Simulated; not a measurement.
**H_i (antibonding, by N) in GaN (F-43m), charge 0**

Aim: the structure, spin and electronic states of H_i (antibonding, by N) in GaN (F-43m) with charge 0. The model is a cell of 54 host atoms with 1 H put in.

Calculated with an electronic-structure code; plane-wave PAW DFT, r2SCAN; relaxation of all atoms of a supercell; PAW set soft_1.

## 1. Set-up

The cell holds 55 atoms: 27 Ga, 27 N and 1 H. Its edges and angles: a = 9.542 Å, b = 9.542 Å, c = 9.542 Å, α = 60.0°, β = 60.0°, γ = 60.0°. It derives from GaN (space group F-43m). Nearest the centre at fractional (0.461, 0.284, 0.461): H55 at 0.00 Å, N28 at 1.03 Å, Ga29 at 1.88 Å, Ga45 at 1.88 Å, Ga27 at 1.88 Å, N40 at 2.41 Å, N24 at 2.41 Å, N22 at 2.41 Å.

Structure file:

```xyz
55
Lattice="0.0000 6.7473 6.7473 6.7473 0.0000 6.7473 6.7473 6.7473 0.0000" Properties=species:S:1:pos:R:3 pbc="T T T"
Ga    0.0000    0.0000    0.0000
N     1.1245    1.1245    1.1245
Ga    2.2491    2.2491    0.0000
N     3.3736    3.3736    1.1245
Ga    4.4982    4.4982    0.0000
N     5.6227    5.6227    1.1245
Ga    2.2491    0.0000    2.2491
N     3.3736    1.1245    3.3736
Ga    4.4982    2.2491    2.2491
N     5.6227    3.3736    3.3736
Ga    6.7473    4.4982    2.2491
N     7.8718    5.6227    3.3736
Ga    4.4982    0.0000    4.4982
N     5.6227    1.1245    5.6227
Ga    6.7473    2.2491    4.4982
N     7.8718    3.3736    5.6227
Ga    8.9964    4.4982    4.4982
N    10.1209    5.6227    5.6227
Ga    0.0000    2.2491    2.2491
N     1.1245    3.3736    3.3736
Ga    2.2491    4.4982    2.2491
N     3.3736    5.6227    3.3736
Ga    4.4982    6.7473    2.2491
N     5.6227    7.8718    3.3736
Ga    2.2491    2.2491    4.4982
N     3.3736    3.3736    5.6227
Ga    4.4982    4.4982    4.4982
N     5.6227    5.6227    5.6227
Ga    6.7473    6.7473    4.4982
N     7.8718    7.8718    5.6227
Ga    4.4982    2.2491    6.7473
N     5.6227    3.3736    7.8718
Ga    6.7473    4.4982    6.7473
N     7.8718    5.6227    7.8718
Ga    8.9964    6.7473    6.7473
N    10.1209    7.8718    7.8718
Ga    0.0000    4.4982    4.4982
N     1.1245    5.6227    5.6227
Ga    2.2491    6.7473    4.4982
N     3.3736    7.8718    5.6227
Ga    4.4982    8.9964    4.4982
N     5.6227   10.1209    5.6227
Ga    2.2491    4.4982    6.7473
N     3.3736    5.6227    7.8718
Ga    4.4982    6.7473    6.7473
N     5.6227    7.8718    7.8718
Ga    6.7473    8.9964    6.7473
N     7.8718   10.1209    7.8718
Ga    4.4982    4.4982    8.9964
N     5.6227    5.6227   10.1209
Ga    6.7473    6.7473    8.9964
N     7.8718    7.8718   10.1209
Ga    8.9964    8.9964    8.9964
N    10.1209   10.1209   10.1209
H     5.0281    6.2174    5.0281
```

Screening for the image-charge correction: ε∞ = 6.00, ε0 = 10.56, computed on the host (DFPT, PBEsol, on the r2SCAN cell), and a cell off the functional's own equilibrium shifts the ionic part.

The cell's shortest repeat is 9.5 Å.

The run is spin-polarised, with the moment locked to 1 μB.

## 2. Relaxing the atoms, r2SCAN

Each atom starts 0.05 Å or so off its site in a random direction: a symmetric start keeps its symmetry, and would miss off-centre moves and Jahn–Teller distortions. Forces are taken on a 2×2×2 shifted mesh. The electron count is odd, so at least one spin is unpaired; this run locks the moment at 1 μB.

q0_M1.relax/input.yaml reads:

```yaml
crystal:
  lattice:
    - [0.0, 2.24909694, 2.24909694]
    - [2.24909694, 0.0, 2.24909694]
    - [2.24909694, 2.24909694, 0.0]
  atoms:
    - { symbol: Ga, position: [0.0, 0.0, 0.0] }
    - { symbol: "N", position: [0.25, 0.25, 0.25] }
  supercell: [3, 3, 3]
  defects:
    - { interstitial: { symbol: H, position: [0.460735, 0.284462, 0.460735] } }
basis:
  ecutwfc: 500
  xc_grid: 2
hamiltonian:
  xc: r2scan
  pseudopotentials: { kind: paw, paw: { folder: soft_1 } }
kpoints:
  mp_grid: { grid: [2, 2, 2], shift: [0.5, 0.5, 0.5] }
magnetization:
  spin_polarized: true
  initial_magnetization: 1
  spin_locking: { lock_magnetization: hard }
scf:
  occupations: { method: fixed }
  max_iter: 80
output:
  forces: true
  charged_corrections:
    epsilon: 6.0
    static_epsilon: 10.56
    defect_position: [0.460735, 0.284462, 0.460735]
relax:
  f_tol: 0.02
  max_steps: 60
  random_displacement: { amplitude: 0.05, seed: 87 }
checkpoint:
  write: "../q0_M1.relax.run"
  compress: false
  write_wavefunctions: false
  write_every: 100000
```

Run with:

```bash
dft run input.yaml --threads 8 --pin off --max-ram 18841MiB --backend cpu --events-out ev --progress --plain --runs-dir out
```

Numbers of over 12 decimals in the logs are rounded to 6 here.

The program printed:

```text
[... repeated set-up lines and file paths are left out, and long positions are rounded to six places ...]
Warning: This run holds its total moment fixed (magnetization.spin_locking.lock_magnetization: hard) and mixes its density by anderson or broyden (scf.mixing.algorithm, typed or taken by auto). [...]
Engine: dft, aarch64-unknown-linux-gnu
Pseudopotentials: kind: paw
Pseudopotential: Ga, paw, valence charge 13, recommended cutoff 500 eV (meta_gga), soft_1/Ga.paw
Pseudopotential: N, paw, valence charge 5, recommended cutoff 500 eV (meta_gga), soft_1/N.paw
Pseudopotential: H, paw, valence charge 1, recommended cutoff 500 eV (meta_gga), soft_1/H.paw
Functional definition: r2SCAN
  parameter k0 = 0.174
  parameter k1 = 0.065
  parameter a1 = 4.9479
  exchange = r2scan_x(k0 = k0, k1 = k1, a1 = a1)
  correlation = r2scan_c
Crystal: 55 atoms, lattice volume = 614.353 Å³
Basis set: ecut = 500 eV, 15593 PW (Γ), exchange–correlation on 144×144×144 points (8 copies of the dense FFT grid, shifted against one another)
Bands: 299, of which v1, the nominal top of the filled ones, is band 244 counted from 1 (243 counted from 0)
Symmetry: 1 space group operations
k-points: 4 of 8 (time reversal used)
Non-local potential: Ga, projectors of the file, l = 0: 2, l = 1: 2, l = 2: 3, l = 3: 1
Non-local potential: N, projectors of the file, l = 0: 2, l = 1: 2, l = 2: 1
Non-local potential: H, projectors of the file, l = 0: 2, l = 1: 1
PAW form: soft (Blöchl's): semilocal exchange-correlation on the pseudo side does not see the compensation charge
PAW frozen core: Ga, regenerated for the run's functional (the file was generated under x = pbe(κ = 0.804, μ = 0.219515), c = pbe(β = 0.066725))
PAW frozen core: N, regenerated for the run's functional (the file was generated under x = pbe(κ = 0.804, μ = 0.219515), c = pbe(β = 0.066725))
PAW one-centre angular grid: Ga, 590 points (default); XC on 160 Gauss nodes
PAW one-centre angular grid: N, 302 points (default); XC on 160 Gauss nodes
PAW one-centre angular grid: H, 302 points (default); XC on 160 Gauss nodes
Initial density: superposition of atomic densities (chi_scale 0.1, normalization cell, long waves kept (reshape's long-wave potential 0.04 eV rms))
Starting moments: Σ|m| = 1 μB on 55 of 55 sites
Initial wavefunctions: pseudopotential atomic-orbital guess
Functional: x = r2scan, c = r2scan; τ floored in thin density (d = 2e-4 eV/Å³)
SCF iter   1: F=—  HF=-112786.417406 eV  |F-HF|=—  |Δ(HF+E_count)|=         —  Δρ=5.94e-2 (↑5.71e-2 ↓5.94e-2)  dr2=6.87e1  dr2_τ=1.98e0  dr2_m=2.52e-2  M=1.000 μB ∫|m|=1.038 μB  β_m=1.20  ethr=3.10e-3  ⟨swp⟩=4.2  Hψ=6327  notcnv=0  defer=401
preconditioner: auto → Resta (q_TF=auto, 2.625 Å⁻¹)  ε∞=4.4  [insulator: Δε(μ)=0.584 eV  Ē_g=17.940 eV  n_scr=168 (ndim 8)  ℏωp=33.1 eV  f_vac=0.000  ε∞_Penn≈4.4]
spin=Collinear: Resta preconditioning applied to the charge; magnetization (m = ρ↑ − ρ↓) channel mixes plain (no charge-response kernel on spin).
SCF iter   2: F=—  HF=-112774.901515 eV  |F-HF|=—  |Δ(HF+E_count)|=    1.15e1  Δρ=3.72e-2 (↑3.72e-2 ↓3.66e-2)  dr2=2.43e1  dr2_τ=1.01e-1  dr2_m=9.53e-4  M=1.000 μB ∫|m|=1.075 μB  β_m=1.20  ethr=3.10e-3  ⟨swp⟩=2.0  Hψ=4097  notcnv=0  defer=409  κ⁻¹=1.0e0(r=1)
SCF iter   3: F=—  HF=-112772.819730 eV  |F-HF|=—  |Δ(HF+E_count)|=    2.08e0  Δρ=1.71e-2 (↑1.66e-2 ↓1.71e-2)  dr2=3.81e0  dr2_τ=2.26e-2  dr2_m=1.05e-3  M=1.000 μB ∫|m|=1.089 μB  β_m=1.20  ethr=3.10e-3  ⟨swp⟩=2.1  Hψ=3957  notcnv=0  defer=418  κ⁻¹=7.5e-2(r=2)
SCF iter   4: F=—  HF=-112772.787871 eV  |F-HF|=—  |Δ(HF+E_count)|=   3.19e-2  Δρ=9.52e-3 (↑9.52e-3 ↓9.28e-3)  dr2=1.20e0  dr2_τ=1.16e-2  dr2_m=2.67e-4  M=1.000 μB ∫|m|=1.086 μB  β_m=1.20  ethr=7.82e-4  ⟨swp⟩=2.0  Hψ=2712  notcnv=0  defer=425  κ⁻¹=9.8e-3(r=3)
SCF iter   5: F=—  HF=-112772.716833 eV  |F-HF|=—  |Δ(HF+E_count)|=   7.10e-2  Δρ=2.44e-3 (↑2.44e-3 ↓2.04e-3)  dr2=5.77e-2  dr2_τ=4.80e-4  dr2_m=5.78e-4  M=1.000 μB ∫|m|=1.081 μB  β_m=1.20  ethr=2.46e-4  ⟨swp⟩=2.1  Hψ=2821  notcnv=0  defer=427  κ⁻¹=2.6e-4(r=4)
SCF iter   6: F=—  HF=-112772.749968 eV  |F-HF|=—  |Δ(HF+E_count)|=   3.31e-2  Δρ=1.76e-3 (↑1.49e-3 ↓1.76e-3)  dr2=2.74e-2  dr2_τ=1.62e-4  dr2_m=1.79e-4  M=1.000 μB ∫|m|=1.090 μB  β_m=1.20  ethr=1.18e-5  ⟨swp⟩=2.1  Hψ=3307  notcnv=0  defer=428  κ⁻¹=2.2e-4(r=5)
SCF iter   7: F=—  HF=-112772.771419 eV  |F-HF|=—  |Δ(HF+E_count)|=   2.15e-2  Δρ=5.03e-4 (↑5.03e-4 ↓4.07e-4)  dr2=2.62e-3  dr2_τ=2.57e-5  dr2_m=8.90e-5  M=1.000 μB ∫|m|=1.092 μB  β_m=1.20  ethr=5.62e-6  ⟨swp⟩=2.2  Hψ=3956  notcnv=0  defer=428  κ⁻¹=3.6e-5(r=6)
SCF iter   8: F=—  HF=-112772.771379 eV  |F-HF|=—  |Δ(HF+E_count)|=   3.93e-5  Δρ=1.69e-4 (↑1.69e-4 ↓1.64e-4)  dr2=3.73e-4  dr2_τ=4.23e-6  dr2_m=3.52e-6  M=1.000 μB ∫|m|=1.087 μB  β_m=1.20  ethr=5.39e-7  ⟨swp⟩=2.0  Hψ=4356  notcnv=0  defer=428  κ⁻¹=1.5e-5(r=7)
SCF iter   9: F=—  HF=-112772.771666 eV  |F-HF|=—  |Δ(HF+E_count)|=   2.87e-4  Δρ=9.42e-5 (↑8.53e-5 ↓9.42e-5)  dr2=6.77e-5  dr2_τ=1.14e-6  dr2_m=2.76e-6  M=1.000 μB ∫|m|=1.087 μB  β_m=1.20  ethr=7.67e-8  ⟨swp⟩=3.0  Hψ=3945  notcnv=0  defer=428  κ⁻¹=2.1e-6(r=8)
[...]
relax step   3: F+E_penalty+E_count = -112774.67897509 eV  Δ(F+E_penalty+E_count) = -4.683e-1 eV  max|allowed force component| = 2.499e-1 eV/Å  Δτ_max = 0.0889 Å  (8 SCF iters, dr2 threshold 9.61e-5 eV, accepted)
relax step   4: F+E_penalty+E_count = -112774.71035456 eV  Δ(F+E_penalty+E_count) = -3.138e-2 eV  max|allowed force component| = 9.097e-2 eV/Å  Δτ_max = 0.0437 Å  (8 SCF iters, dr2 threshold 3.90e-6 eV, accepted)
relax step   5: F+E_penalty+E_count = -112774.71271356 eV  Δ(F+E_penalty+E_count) = -2.359e-3 eV  max|allowed force component| = 1.932e-1 eV/Å  Δτ_max = 0.0347 Å  (8 SCF iters, dr2 threshold 5.17e-7 eV, accepted)
relax step   6: F+E_penalty+E_count = -112774.71460882 eV  Δ(F+E_penalty+E_count) = -1.895e-3 eV  max|allowed force component| = 5.235e-2 eV/Å  Δτ_max = 0.0134 Å  (6 SCF iters, dr2 threshold 4.95e-6 eV, accepted)
[...]
relax step   7: F+E_penalty+E_count = -112774.71490047 eV  Δ(F+E_penalty+E_count) = -2.916e-4 eV  max|allowed force component| = 7.572e-3 eV/Å  Δτ_max = 0.0074 Å  (8 SCF iters, accepted)
NSCF: frozen V_eff on 4 k-points
the band table was solved once a step of the walk had ended and its energy, with any forces and stress, was formed, with the checks that follow a solve (9368 applications of the Hamiltonian). They found nothing against the state; [...]
iter 1 solved again at ethr=2.23e-12 eV; its pass at ethr=3.10e-3 eV (dr2=1.09e-8 eV) is discarded
SCF iter   1: F=—  HF=-112774.714900 eV  |F-HF|=—  |Δ(HF+E_count)|=         —  Δρ=8.19e-7 (↑8.19e-7 ↓7.68e-7)  dr2=1.09e-8  dr2_τ=1.06e-10  dr2_m=3.57e-10  M=1.000 μB ∫|m|=1.091 μB  β_m=1.20  ethr=2.23e-12  ⟨swp⟩=2.0  Hψ=7843  notcnv=0
SCF iter   2: F=-112774.714900 eV  HF=-112774.714900 eV  |F-HF|=4.53e-9  |Δ(HF+E_count)|=   4.39e-9  Δρ=5.81e-7 (↑5.72e-7 ↓5.81e-7)  dr2=6.44e-9  dr2_τ=4.66e-11  dr2_m=1.37e-11  M=1.000 μB ∫|m|=1.091 μB  ethr=2.23e-12  ⟨swp⟩=2.0  Hψ=4372  notcnv=0
SCF 8 converged in 2 iterations: F = -112774.714900 eV  dr2 = 6.44e-9
NSCF: frozen V_eff on 4 k-points
the band table was solved once a step of the walk had ended and its energy, with any forces and stress, was formed, with the checks that follow a solve (7151 applications of the Hamiltonian). They found nothing against the state; [...]
SCF converged after 2 iterations
Stability not checked: this state was not tested for a lower state beside it, because the mixer in use, unlike msr1, does not test its closes by its own steps (another_mixer; see scf.mixing.algorithm and scf.lower_state_search)
Magnetization: 1.0000 μB (244.0000 up, 243.0000 down)
Absolute magnetization: 1.0449 μB (∫|ρ↑−ρ↓|, with the PAW one-centre terms)
Spin contamination: 0.0004 ħ² per cell (⟨S²⟩ above its minimum at these occupations)
Per-site moments (μB) at R_I (Å): [(0.00182357, 0.802846), (0.017595, 0.802997), (0.00374758, 0.802915), [... 52 left out ...]
Free energy (F): -112774.714900 eV
Harris-Foulkes:  -112774.714900 eV  (|F-HF|=4.53e-9)
Internal energy: -112774.714900 eV  (E = F + TS)
E sigma→0 (E₀):  -112774.714900 eV
Fermi energy:    12.740636 (↑ 13.197191, ↓ 9.415922) eV
--- Per-component energies (eV) ---
  E_band       = -395.325876
  E_kinetic    = 6518.082769
  E_local      = -38138.719931  (includes V_loc(G=0)·N_el)
  E_nonlocal   = -1433.085398
  E_hartree    = 24223.889715
  E_xc         = -3141.820218
  E_vxc        = -3800.545496  (∫ρ·V_xc dr)
  E_paw        = -57812.651050  (= ΣΔE_a)
  E_vpaw       = -12196.335803  (= ΣTr[D̂ρ^β])
  E_aug_tail   = 0.000389  (compensation charges beyond the density's cutoff)
  E_vtau       = 207.498339  (kinetic-family band-sum trace: ∫τ·v_τ [+ j·A + Jᵃ·Aᵃ] dr)
  E_ewald      = -42971.980162
  E_core_change = -18.431014  (= ΣΔE_core)
  E_smearing   = -0.000000  (= −TS)
  E_closure    = -0.000000  (closes the sum)
  Σ components = -112774.714900   (vs F -112774.714900, Δ=0.00e0)
--- Forces (eV/Å), atoms counted from 1 ---
  atom   1  Ga     0.00025977     0.00009620     0.00030231
  atom   2  N      0.00116469    -0.00022034     0.00119626
  [... 19 atoms left out ...]
  atom  22  N     -0.00194945    -0.00244899    -0.00152253
  atom  23  Ga    -0.00109899     0.00084039     0.00037833
  atom  24  N      0.00278365     0.00139237    -0.00174090
  [... 2 atoms left out ...]
  atom  27  Ga     0.00137744     0.00683886     0.00122065
  atom  28  N     -0.00231254     0.00131079    -0.00161135
  atom  29  Ga    -0.00764241    -0.00135988     0.00153657
  [... 10 atoms left out ...]
  atom  40  N     -0.00220223     0.00152745     0.00279057
  atom  41  Ga    -0.00116004     0.00012750    -0.00084474
  [... 3 atoms left out ...]
  atom  45  Ga     0.00139213    -0.00094548    -0.00695926
  [... 9 atoms left out ...]
  atom  55  H     -0.00392823     0.00497756    -0.00466811
  max |Σ_I F_I| component: 4.18e-3 eV/Å
--- Band table (eV; the first three rows and the last of 8) ---
  k-point 0 ↑: bands = ["-8.0526", "-7.1670", "-6.7658", "-6.6200", [... 291 left out ...] "18.9746", "19.6396", "20.0151", "20.1474"]
  k-point 1 ↑: bands = ["-8.0417", "-7.0254", "-6.8763", "-6.7419", [... 291 left out ...] "19.0481", "19.1699", "19.4082", "19.6644"]
  [... further k-points left out ...]
--- Relaxed structure (7 steps of the walk, 7 accepted, 0 SCFs on fresh bases) ---
  F+E_penalty+E_count = -112774.71490047 eV   max|allowed force component| = 7.572e-3 eV/Å
  atoms:
    - { symbol: Ga, position: [-0.000925, 0.000381, 3.5539224281848694e-5] }
    - { symbol: N, position: [0.083077, 0.082526, 0.084041] }
    [... 19 atoms left out ...]
    - { symbol: N, position: [0.415240, 0.084377, 0.416206] }
    - { symbol: Ga, position: [0.330908, 0.000766, 0.667540] }
    - { symbol: N, position: [0.415239, 0.084292, 0.751119] }
    [... 2 atoms left out ...]
    - { symbol: Ga, position: [0.323935, 0.333845, 0.324916] }
    - { symbol: N, position: [0.425169, 0.389316, 0.426162] }
    - { symbol: Ga, position: [0.324087, 0.333770, 0.683908] }
    [... 10 atoms left out ...]
    - { symbol: N, position: [0.750149, 0.084295, 0.416205] }
    - { symbol: Ga, position: [0.666626, 0.000676, 0.667594] }
    [... 3 atoms left out ...]
    - { symbol: Ga, position: [0.682930, 0.333774, 0.325064] }
    [... 9 atoms left out ...]
    - { symbol: H, position: [0.469202, 0.256419, 0.470125] }
```

Run time: 9 min. Hardware: 8 threads of Arm Neoverse V1, shared host; peak memory 8.7 GiB; 65 min of CPU time.

Relaxation path:

```
step  energy less that of the first step (eV)  largest force component (eV/Å)
   1                                   0.0000                          2.4040
   2                                  -1.4386                          1.2401
   3                                  -1.9070                          0.2499
   4                                  -1.9384                          0.0910
   5                                  -1.9407                          0.1932
   6                                  -1.9426                          0.0523
   7                                  -1.9429                          0.0076
```

The atoms that moved most (Å, from the sites as typed, ahead of the random displacement, the mean shift of all atoms taken out):

```
atom      dx      dy      dz  length
 H55  -0.126   0.120  -0.126   0.215
 N28  -0.121   0.121  -0.121   0.209
Ga27  -0.053  -0.121  -0.054   0.142
Ga29   0.119   0.054  -0.053   0.141
Ga45  -0.053   0.053   0.119   0.141
Ga33   0.035  -0.036   0.035   0.061
 N10   0.016  -0.022  -0.009   0.029
 N30   0.022   0.009   0.016   0.029
```

The largest force component ends at 0.0076 eV/Å, within the tolerance of 0.02 eV/Å. The energy fell by 1.94 eV, counted from the randomly displaced start.

Neighbours of H55 at the end:

```csv
atom,distance (Å)
N28,1.035
Ga27,2.064
Ga45,2.069
Ga29,2.069
N22,2.276
N40,2.283
N24,2.283
Ga39,2.716
Ga23,2.716
Ga41,2.722
```

## 3. Outcome

```json
{"charge": "0", "total moment": "1.00 μB, locked in the input", "energy gained in the first finished relaxation of this state as set up": "1.94 eV, from the start as set up", "largest displacement from the places given at the start": "0.21 Å", "neighbours of H55": "N 1.04, Ga 2.06, Ga 2.07, Ga 2.07, N 2.28, N 2.28, N 2.28 Å"}
```

At charge 0 the cell relaxes by 1.94 eV from its start (a figure that depends in part on that start) in its first finished relaxation; after the last one (r2SCAN) atoms stand up to 0.21 Å from the places given at the start. The energy fell by 1.943 eV from the randomly displaced start; against the sites as typed, H55 ends farthest off, by 0.21 Å, once the mean shift is taken out. The character of the states at the filling edge was not obtained, because no run with that analysis finished for this charge. Keep in mind: r2SCAN makes the gap too small and tends to spread out bound carriers.

[Logs are printed without paths, hosts, clocks, repeated set-up lines and the standing remarks that a program may print on its own settings, such as how far it seeks lower states.]

[Hosts, paths, dates, database ids (printed as entryN), source tags and the programs' standing remarks are cut or masked in the printed files.]

[A defect's name tells the site on which it was built; relaxed atoms can leave that site.]

[For some hosts the program warned that the k-mesh of the response run may be too coarse for force constants and the static dielectric constant; such warnings are not shown here.]
